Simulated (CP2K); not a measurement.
# Near-edge X-ray absorption of 4-methylpyridine by TDDFT, part 2 of 2

Wanted: line positions and strengths at the C K edge of 4-methylpyridine.

CP2K 2026.2; core excitations of 4-methylpyridine by linear-response TDDFT with core-valence separation.

So far. Step 2 (Relaxing the start structure): The optimisation converged. Bond lengths (Å): C1–C2 1.504, C2–C3 1.401, C2–C7 1.401, C3–C4 1.397, C4–N5 1.346, N5–C6 1.346, C6–C7 1.397, C–H 1.091 to 1.101.

## Step 4: GW2X correction, C K edge

Level of this step: core excitations by linear-response TDDFT with core-valence separation, all-electron GAPW, PBEh(45%), GW2X correction of the core level (CP2K).

Changed: GW2X switched on. The orbitals of the earlier run with this functional and basis are copied in, so most of the SCF is skipped.

Contents of run.inp:

```
&GLOBAL
  PROJECT mol
  RUN_TYPE ENERGY
  PRINT_LEVEL LOW
  PREFERRED_DIAG_LIBRARY SCALAPACK
&END GLOBAL
&FORCE_EVAL
  &DFT
    BASIS_SET_FILE_NAME EMSL_BASIS_SETS
    POTENTIAL_FILE_NAME POTENTIAL
    AUTO_BASIS RI_XAS MEDIUM
    CHARGE 0
    &MGRID
      CUTOFF 300
      REL_CUTOFF 50
      NGRIDS 5
    &END MGRID
    &QS
      METHOD GAPW
    &END QS
    &POISSON
      PERIODIC NONE
      PSOLVER WAVELET
    &END POISSON
    &SCF
      SCF_GUESS RESTART
      EPS_SCF 1.0E-07
      MAX_SCF 60
    &END SCF
    &XC
      &XC_FUNCTIONAL
        &HYB_GGA_XC_PBEH
          _BETA 0.45
        &END HYB_GGA_XC_PBEH
      &END XC_FUNCTIONAL
      &HF
        FRACTION 0.45
        &MEMORY
          MAX_MEMORY 4800
        &END MEMORY
      &END HF
    &END XC
    &XAS_TDP
      &DONOR_STATES
        DEFINE_EXCITED BY_INDEX
        ATOM_LIST 1 2 3 4
        STATE_TYPES 1s 1s 1s 1s
        N_SEARCH 7
        LOCALIZE
      &END DONOR_STATES
      TAMM_DANCOFF T
      N_EXCITED 30
      GRID C 150 200
      &KERNEL
        RI_REGION 3
        &XC_FUNCTIONAL
          &HYB_GGA_XC_PBEH
            _BETA 0.45
          &END HYB_GGA_XC_PBEH
        &END XC_FUNCTIONAL
        &EXACT_EXCHANGE
          FRACTION 0.45
        &END EXACT_EXCHANGE
      &END KERNEL
      &GW2X
      &END GW2X
    &END XAS_TDP
    &LOCALIZE
    &END LOCALIZE
  &END DFT
  &SUBSYS
    &CELL
      ABC 13 13 13
      PERIODIC NONE
    &END CELL
    &TOPOLOGY
      &CENTER_COORDINATES
      &END CENTER_COORDINATES
    &END TOPOLOGY
    &COORD
      C     2.015385   -0.126621    0.113346
      C     0.515965   -0.031381    0.043555
      C    -0.136278    1.197895   -0.120802
      C    -1.529754    1.233341   -0.208576
      N    -2.318294    0.144851   -0.142340
      C    -1.686012   -1.031785    0.019799
      C    -0.299021   -1.168871    0.117567
      H     2.441154   -0.254455   -0.893953
      H     2.457022    0.782811    0.540369
      H     2.336184   -0.987155    0.714258
      H     0.435744    2.125442   -0.175710
      H    -2.045466    2.188768   -0.337418
      H    -2.328004   -1.915012    0.076102
      H     0.141375   -2.157827    0.253804
    &END COORD
    &KIND C
      BASIS_SET aug-cc-pVDZ
      POTENTIAL ALL
    &END KIND
    &KIND N
      BASIS_SET aug-cc-pVDZ
      POTENTIAL ALL
    &END KIND
    &KIND H
      BASIS_SET aug-cc-pVDZ
      POTENTIAL ALL
    &END KIND
  &END SUBSYS
&END FORCE_EVAL
```

Command:

```bash
$ OMP_NUM_THREADS=2 cp2k.psmp -i run.inp -o run.out
```

Numbers of over 12 decimals in the logs are rounded to 6 here.

The log of the run:

```text
 [... SCF ...]
 Total energy:                                              -287.320547
 [...]
  # Start of calculations for donor state of type 1s for atom   2 of kind C
    The following localized MO(s) have been associated with the donor state(s)
    based on the overlap with the components of a minimal STO basis:
                                             Spin   MO index     overlap(sum)
                                                1          4          0.98042
    The next best overlap for spin 1 is 0.00000 for MO with index    1
    Mulliken population analysis retricted to the associated MO(s) yields:
                                                  Spin  MO index     charge
                                                     1         4      0.979
    - GW2X correction for donor MO with spin  1 and MO index    4:
                             iteration                convergence (eV)
                                     1                       11.346298
                                     2                        2.198550
                                     3                        0.031689
                                     4                        0.000006
      Final GW2X shift for this donor MO (eV):   5.525980
    Calculations done:
    First singlet XAS excitation energy (eV):                286.957760
    Ionization potentials for XPS (GW2X):                    292.391269
  # Start of calculations for donor state of type 1s for atom   3 of kind C
    The following localized MO(s) have been associated with the donor state(s)
    based on the overlap with the components of a minimal STO basis:
                                             Spin   MO index     overlap(sum)
                                                1          6          0.97334
    The next best overlap for spin 1 is 0.00000 for MO with index    1
    Mulliken population analysis retricted to the associated MO(s) yields:
                                                  Spin  MO index     charge
                                                     1         6      0.971
    - GW2X correction for donor MO with spin  1 and MO index    6:
                             iteration                convergence (eV)
[...]
Final GW2X shift for this donor MO (eV):   5.813696
    Calculations done:
    First singlet XAS excitation energy (eV):                287.234112
    Ionization potentials for XPS (GW2X):                    292.002233
  # Computing the RI 3-center Exchange integrals for batch    2(/   2) of 2 atoms of kind: C
  # Start of calculations for donor state of type 1s for atom   1 of kind C
    The following localized MO(s) have been associated with the donor state(s)
    based on the overlap with the components of a minimal STO basis:
                                             Spin   MO index     overlap(sum)
                                                1          7          0.98783
    The next best overlap for spin 1 is 0.00000 for MO with index    1
    Mulliken population analysis retricted to the associated MO(s) yields:
                                                  Spin  MO index     charge
                                                     1         7      0.987
    - GW2X correction for donor MO with spin  1 and MO index    7:
                             iteration                convergence (eV)
[...]
Final GW2X shift for this donor MO (eV):   6.332351
    Calculations done:
    First singlet XAS excitation energy (eV):                289.612262
    Ionization potentials for XPS (GW2X):                    292.473615
  # Start of calculations for donor state of type 1s for atom   4 of kind C
    The following localized MO(s) have been associated with the donor state(s)
    based on the overlap with the components of a minimal STO basis:
                                             Spin   MO index     overlap(sum)
                                                1          3          0.98349
    The next best overlap for spin 1 is 0.00000 for MO with index    1
    Mulliken population analysis retricted to the associated MO(s) yields:
                                                  Spin  MO index     charge
                                                     1         3      0.982
    - GW2X correction for donor MO with spin  1 and MO index    3:
                             iteration                convergence (eV)
[...]
3                        0.029813
                                     4                        0.000005
      Final GW2X shift for this donor MO (eV):   5.803966
    Calculations done:
    First singlet XAS excitation energy (eV):                287.503189
    Ionization potentials for XPS (GW2X):                    292.748120
  !===========================================================================!
  !     End of TDDFPT driven X-rays absorption spectroscopy calculations      !
  !===========================================================================!
 ENERGY| Total FORCE_EVAL ( QS ) energy [hartree]           -285.749982
```

Wall time 55 s (2 threads of Arm Neoverse V1, shared host); peak memory 2.8 GiB.

The closing ENERGY line (-285.750 Ha) differs from the SCF total energy (-287.321 Ha); it is printed after the GW2X step and isn't used here.

Against PBEh(45%) in aug-cc-pVDZ, the leading lines move by +6.33 eV (C1, to 291.09), +5.53 eV (C2, to 286.96), +5.81 eV (C3, to 287.23) and +5.80 eV (C4, to 287.50).

```tsv
atom	GW2X shift (eV)	core ionisation energy (eV)	leading line (eV)	term value (eV)
C1	6.33	292.47	291.09	1.38
C2	5.53	292.39	286.96	5.43
C3	5.81	292.00	287.23	4.77
C4	5.80	292.75	287.50	5.25
```

## Step 5: Another functional, C K edge

Changed: functional from PBEh(45%) to PBEh(60%).

Contents of run.inp:

```
&GLOBAL
  PROJECT mol
  RUN_TYPE ENERGY
  PRINT_LEVEL LOW
  PREFERRED_DIAG_LIBRARY SCALAPACK
&END GLOBAL
&FORCE_EVAL
  &DFT
    BASIS_SET_FILE_NAME EMSL_BASIS_SETS
    POTENTIAL_FILE_NAME POTENTIAL
    AUTO_BASIS RI_XAS MEDIUM
    CHARGE 0
    &MGRID
      CUTOFF 300
      REL_CUTOFF 50
      NGRIDS 5
    &END MGRID
    &QS
      METHOD GAPW
    &END QS
    &POISSON
      PERIODIC NONE
      PSOLVER WAVELET
    &END POISSON
    &SCF
      SCF_GUESS ATOMIC
      EPS_SCF 1.0E-07
      MAX_SCF 60
    &END SCF
    &XC
      &XC_FUNCTIONAL
        &HYB_GGA_XC_PBEH
          _BETA 0.60
        &END HYB_GGA_XC_PBEH
      &END XC_FUNCTIONAL
      &HF
        FRACTION 0.6
        &MEMORY
          MAX_MEMORY 4800
        &END MEMORY
      &END HF
    &END XC
    &XAS_TDP
      &DONOR_STATES
        DEFINE_EXCITED BY_INDEX
        ATOM_LIST 1 2 3 4
        STATE_TYPES 1s 1s 1s 1s
        N_SEARCH 7
        LOCALIZE
      &END DONOR_STATES
      TAMM_DANCOFF T
      N_EXCITED 30
      GRID C 150 200
      &KERNEL
        RI_REGION 3
        &XC_FUNCTIONAL
          &HYB_GGA_XC_PBEH
            _BETA 0.60
          &END HYB_GGA_XC_PBEH
        &END XC_FUNCTIONAL
        &EXACT_EXCHANGE
          FRACTION 0.6
        &END EXACT_EXCHANGE
      &END KERNEL
    &END XAS_TDP
    &LOCALIZE
    &END LOCALIZE
  &END DFT
  &SUBSYS
    &CELL
      ABC 13 13 13
      PERIODIC NONE
    &END CELL
    &TOPOLOGY
      &CENTER_COORDINATES
      &END CENTER_COORDINATES
    &END TOPOLOGY
    &COORD
      C     2.015385   -0.126621    0.113346
      C     0.515965   -0.031381    0.043555
      C    -0.136278    1.197895   -0.120802
      C    -1.529754    1.233341   -0.208576
      N    -2.318294    0.144851   -0.142340
      C    -1.686012   -1.031785    0.019799
      C    -0.299021   -1.168871    0.117567
      H     2.441154   -0.254455   -0.893953
      H     2.457022    0.782811    0.540369
      H     2.336184   -0.987155    0.714258
      H     0.435744    2.125442   -0.175710
      H    -2.045466    2.188768   -0.337418
      H    -2.328004   -1.915012    0.076102
      H     0.141375   -2.157827    0.253804
    &END COORD
    &KIND C
      BASIS_SET aug-cc-pVDZ
      POTENTIAL ALL
    &END KIND
    &KIND N
      BASIS_SET aug-cc-pVDZ
      POTENTIAL ALL
    &END KIND
    &KIND H
      BASIS_SET aug-cc-pVDZ
      POTENTIAL ALL
    &END KIND
  &END SUBSYS
&END FORCE_EVAL
```

The log of the run:

```text
 [... SCF ...]
 Total energy:                                              -287.344376
 [...]
  # Start of calculations for donor state of type 1s for atom   2 of kind C
    The following localized MO(s) have been associated with the donor state(s)
    based on the overlap with the components of a minimal STO basis:
                                             Spin   MO index     overlap(sum)
                                                1          4          0.98378
[...]
Mulliken population analysis retricted to the associated MO(s) yields:
                                                  Spin  MO index     charge
                                                     1         3      0.985
    Calculations done:
    First singlet XAS excitation energy (eV):                285.630902
  !===========================================================================!
  !     End of TDDFPT driven X-rays absorption spectroscopy calculations      !
  !===========================================================================!
 ENERGY| Total FORCE_EVAL ( QS ) energy [hartree]           -287.344376
```

The job ended after 2.2 min (2 threads; peak memory 2.6 GiB; 4.1 min of CPU time).

Against PBEh(45%) in aug-cc-pVDZ, the leading lines move by +4.34 eV (C1, to 289.10), +3.92 eV (C2, to 285.35), +4.13 eV (C3, to 285.55) and +3.93 eV (C4, to 285.63); the strength of C1's goes from 0.0158 to 0.0289. The next line of C1 over the strength cut lies 0.53 eV higher, against 0.18.

## Step 6: Another basis, C K edge

Changed: basis from aug-cc-pVDZ to pc-2.

Contents of run.inp:

```
&GLOBAL
  PROJECT mol
  RUN_TYPE ENERGY
  PRINT_LEVEL LOW
  PREFERRED_DIAG_LIBRARY SCALAPACK
&END GLOBAL
&FORCE_EVAL
  &DFT
    BASIS_SET_FILE_NAME EMSL_BASIS_SETS
    POTENTIAL_FILE_NAME POTENTIAL
    AUTO_BASIS RI_XAS MEDIUM
    CHARGE 0
    &MGRID
      CUTOFF 300
      REL_CUTOFF 50
      NGRIDS 5
    &END MGRID
    &QS
      METHOD GAPW
    &END QS
    &POISSON
      PERIODIC NONE
      PSOLVER WAVELET
    &END POISSON
    &SCF
      SCF_GUESS ATOMIC
      EPS_SCF 1.0E-07
      MAX_SCF 60
    &END SCF
    &XC
      &XC_FUNCTIONAL
        &HYB_GGA_XC_PBEH
          _BETA 0.45
        &END HYB_GGA_XC_PBEH
      &END XC_FUNCTIONAL
      &HF
        FRACTION 0.45
        &MEMORY
          MAX_MEMORY 4800
        &END MEMORY
      &END HF
    &END XC
    &XAS_TDP
      &DONOR_STATES
        DEFINE_EXCITED BY_INDEX
        ATOM_LIST 1 2 3 4
        STATE_TYPES 1s 1s 1s 1s
        N_SEARCH 7
        LOCALIZE
      &END DONOR_STATES
      TAMM_DANCOFF T
      N_EXCITED 30
      GRID C 150 200
      &KERNEL
        RI_REGION 3
        &XC_FUNCTIONAL
          &HYB_GGA_XC_PBEH
            _BETA 0.45
          &END HYB_GGA_XC_PBEH
        &END XC_FUNCTIONAL
        &EXACT_EXCHANGE
          FRACTION 0.45
        &END EXACT_EXCHANGE
      &END KERNEL
    &END XAS_TDP
    &LOCALIZE
    &END LOCALIZE
  &END DFT
  &SUBSYS
    &CELL
      ABC 13 13 13
      PERIODIC NONE
    &END CELL
    &TOPOLOGY
      &CENTER_COORDINATES
      &END CENTER_COORDINATES
    &END TOPOLOGY
    &COORD
      C     2.015385   -0.126621    0.113346
      C     0.515965   -0.031381    0.043555
      C    -0.136278    1.197895   -0.120802
      C    -1.529754    1.233341   -0.208576
      N    -2.318294    0.144851   -0.142340
      C    -1.686012   -1.031785    0.019799
      C    -0.299021   -1.168871    0.117567
      H     2.441154   -0.254455   -0.893953
      H     2.457022    0.782811    0.540369
      H     2.336184   -0.987155    0.714258
      H     0.435744    2.125442   -0.175710
      H    -2.045466    2.188768   -0.337418
      H    -2.328004   -1.915012    0.076102
      H     0.141375   -2.157827    0.253804
    &END COORD
    &KIND C
      BASIS_SET pc-2
      POTENTIAL ALL
    &END KIND
    &KIND N
      BASIS_SET pc-2
      POTENTIAL ALL
    &END KIND
    &KIND H
      BASIS_SET pc-2
      POTENTIAL ALL
    &END KIND
  &END SUBSYS
&END FORCE_EVAL
```

The log of the run:

```text
 [... SCF ...]
 Total energy:                                              -287.385744
 [...]
  # Start of calculations for donor state of type 1s for atom   2 of kind C
    The following localized MO(s) have been associated with the donor state(s)
    based on the overlap with the components of a minimal STO basis:
                                             Spin   MO index     overlap(sum)
                                                1          4          0.99888
[...]
Mulliken population analysis retricted to the associated MO(s) yields:
                                                  Spin  MO index     charge
                                                     1         3      0.999
    Calculations done:
    First singlet XAS excitation energy (eV):                281.407084
  !===========================================================================!
  !     End of TDDFPT driven X-rays absorption spectroscopy calculations      !
  !===========================================================================!
 ENERGY| Total FORCE_EVAL ( QS ) energy [hartree]           -287.385744
```

Wall time 3.2 min (2 threads); peak memory 4.7 GiB; 6 min of CPU time.

Against PBEh(45%) in aug-cc-pVDZ, the leading lines move by +0.04 eV (C1, to 284.80), -0.30 eV (C2, to 281.13), -0.25 eV (C3, to 281.17) and -0.29 eV (C4, to 281.41); the strength of C1's goes from 0.0158 to 0.0278.

```tsv
atom	energy (eV)	states	strength, one atom
C1 (bonded to C and 3 H)	283.92	1	0.0047
	283.96	1	0.0095
	284.80	1	0.0278
	284.97	1	0.0339
C2 (bonded to 3 C)	281.13	1	0.0609
	286.19	1	0.0085
	287.49	1	0.0104
	287.75	1	0.0027
C3 (bonded to 2 C and H), 2 alike	281.17	1	0.0511
	284.25	1	0.0182
	285.54	1	0.0023
	285.98	1	0.0024
C4 (bonded to C, N and H), 2 alike	281.41	1	0.0594
	285.23	1	0.0183
	286.43	1	0.0021
	287.31	1	0.0020
```

## Step 7: Full TDDFT, C K edge

Changed: the Tamm–Dancoff approximation dropped. The orbitals of the earlier run with this functional and basis are copied in, so most of the SCF is skipped.

Contents of run.inp:

```
&GLOBAL
  PROJECT mol
  RUN_TYPE ENERGY
  PRINT_LEVEL LOW
  PREFERRED_DIAG_LIBRARY SCALAPACK
&END GLOBAL
&FORCE_EVAL
  &DFT
    BASIS_SET_FILE_NAME EMSL_BASIS_SETS
    POTENTIAL_FILE_NAME POTENTIAL
    AUTO_BASIS RI_XAS MEDIUM
    CHARGE 0
    &MGRID
      CUTOFF 300
      REL_CUTOFF 50
      NGRIDS 5
    &END MGRID
    &QS
      METHOD GAPW
    &END QS
    &POISSON
      PERIODIC NONE
      PSOLVER WAVELET
    &END POISSON
    &SCF
      SCF_GUESS RESTART
      EPS_SCF 1.0E-07
      MAX_SCF 60
    &END SCF
    &XC
      &XC_FUNCTIONAL
        &HYB_GGA_XC_PBEH
          _BETA 0.45
        &END HYB_GGA_XC_PBEH
      &END XC_FUNCTIONAL
      &HF
        FRACTION 0.45
        &MEMORY
          MAX_MEMORY 4800
        &END MEMORY
      &END HF
    &END XC
    &XAS_TDP
      &DONOR_STATES
        DEFINE_EXCITED BY_INDEX
        ATOM_LIST 1 2 3 4
        STATE_TYPES 1s 1s 1s 1s
        N_SEARCH 7
        LOCALIZE
      &END DONOR_STATES
      TAMM_DANCOFF F
      N_EXCITED 30
      GRID C 150 200
      &KERNEL
        RI_REGION 3
        &XC_FUNCTIONAL
          &HYB_GGA_XC_PBEH
            _BETA 0.45
          &END HYB_GGA_XC_PBEH
        &END XC_FUNCTIONAL
        &EXACT_EXCHANGE
          FRACTION 0.45
        &END EXACT_EXCHANGE
      &END KERNEL
    &END XAS_TDP
    &LOCALIZE
    &END LOCALIZE
  &END DFT
  &SUBSYS
    &CELL
      ABC 13 13 13
      PERIODIC NONE
    &END CELL
    &TOPOLOGY
      &CENTER_COORDINATES
      &END CENTER_COORDINATES
    &END TOPOLOGY
    &COORD
      C     2.015385   -0.126621    0.113346
      C     0.515965   -0.031381    0.043555
      C    -0.136278    1.197895   -0.120802
      C    -1.529754    1.233341   -0.208576
      N    -2.318294    0.144851   -0.142340
      C    -1.686012   -1.031785    0.019799
      C    -0.299021   -1.168871    0.117567
      H     2.441154   -0.254455   -0.893953
      H     2.457022    0.782811    0.540369
      H     2.336184   -0.987155    0.714258
      H     0.435744    2.125442   -0.175710
      H    -2.045466    2.188768   -0.337418
      H    -2.328004   -1.915012    0.076102
      H     0.141375   -2.157827    0.253804
    &END COORD
    &KIND C
      BASIS_SET aug-cc-pVDZ
      POTENTIAL ALL
    &END KIND
    &KIND N
      BASIS_SET aug-cc-pVDZ
      POTENTIAL ALL
    &END KIND
    &KIND H
      BASIS_SET aug-cc-pVDZ
      POTENTIAL ALL
    &END KIND
  &END SUBSYS
&END FORCE_EVAL
```

The log of the run:

```text
 [... SCF ...]
 Total energy:                                              -287.320547
 [...]
  # Start of calculations for donor state of type 1s for atom   2 of kind C
    The following localized MO(s) have been associated with the donor state(s)
    based on the overlap with the components of a minimal STO basis:
                                             Spin   MO index     overlap(sum)
                                                1          4          0.98042
[...]
Mulliken population analysis retricted to the associated MO(s) yields:
                                                  Spin  MO index     charge
                                                     1         3      0.982
    Calculations done:
    First singlet XAS excitation energy (eV):                281.698360
  !===========================================================================!
  !     End of TDDFPT driven X-rays absorption spectroscopy calculations      !
  !===========================================================================!
 ENERGY| Total FORCE_EVAL ( QS ) energy [hartree]           -287.320547
```

It took 50 s on 2 threads; peak memory 2.5 GiB.

Against PBEh(45%) in aug-cc-pVDZ, the leading lines stay where they were.

## Step 8: The C K edge level by level

```tsv
level	exact exchange (%)	C1 (eV)	C2 (eV)	C3 (eV)	C4 (eV)
PBEh(45%)	45	284.76*	281.43	281.42	281.70
PBEh(60%)	60	289.10*	285.35	285.55	285.63
PBEh(45%) + GW2X	45	291.09*	286.96	287.23	287.50
```

Leading lines; a star marks one with a weaker line over the strength cut below it.

## Step 9: What came out

| Item | Value |
| --- | --- |
| C 1s ionisation energy, PBEh(45%) + GW2X | C1 292.47, C2 292.39, C3 292.00 and C4 292.75 eV |
| C K edge, leading lines, PBEh(45%) + GW2X | C1 291.09 eV, C2 286.96 eV, C3 287.23 eV and C4 287.50 eV |

In words: At PBEh(45%) + GW2X the leading lines run from C2 (bonded to 3 C) to C1 (bonded to C and 3 H) over 4.13 eV. Lines are vertical, at one geometry, with no vibrational structure. GW2X ionisation energies and lines can be off by 1 to 2 eV either way, and a good line position may hide errors that cancel. These values hold no scalar relativity, about 0.1 eV for C 1s. Rydberg lines, and the discretised continuum above threshold, depend on the basis and the box.

[Banner, clock and machine lines of the logs are left out without a mark of their own.]

[Logs are printed without paths, hosts, clocks, repeated set-up lines and the standing remarks that a program may print on its own settings, such as how far it seeks lower states.]

[Hosts, paths, dates, database ids (printed as entryN), source tags and the programs' standing remarks are cut or masked in the printed files.]
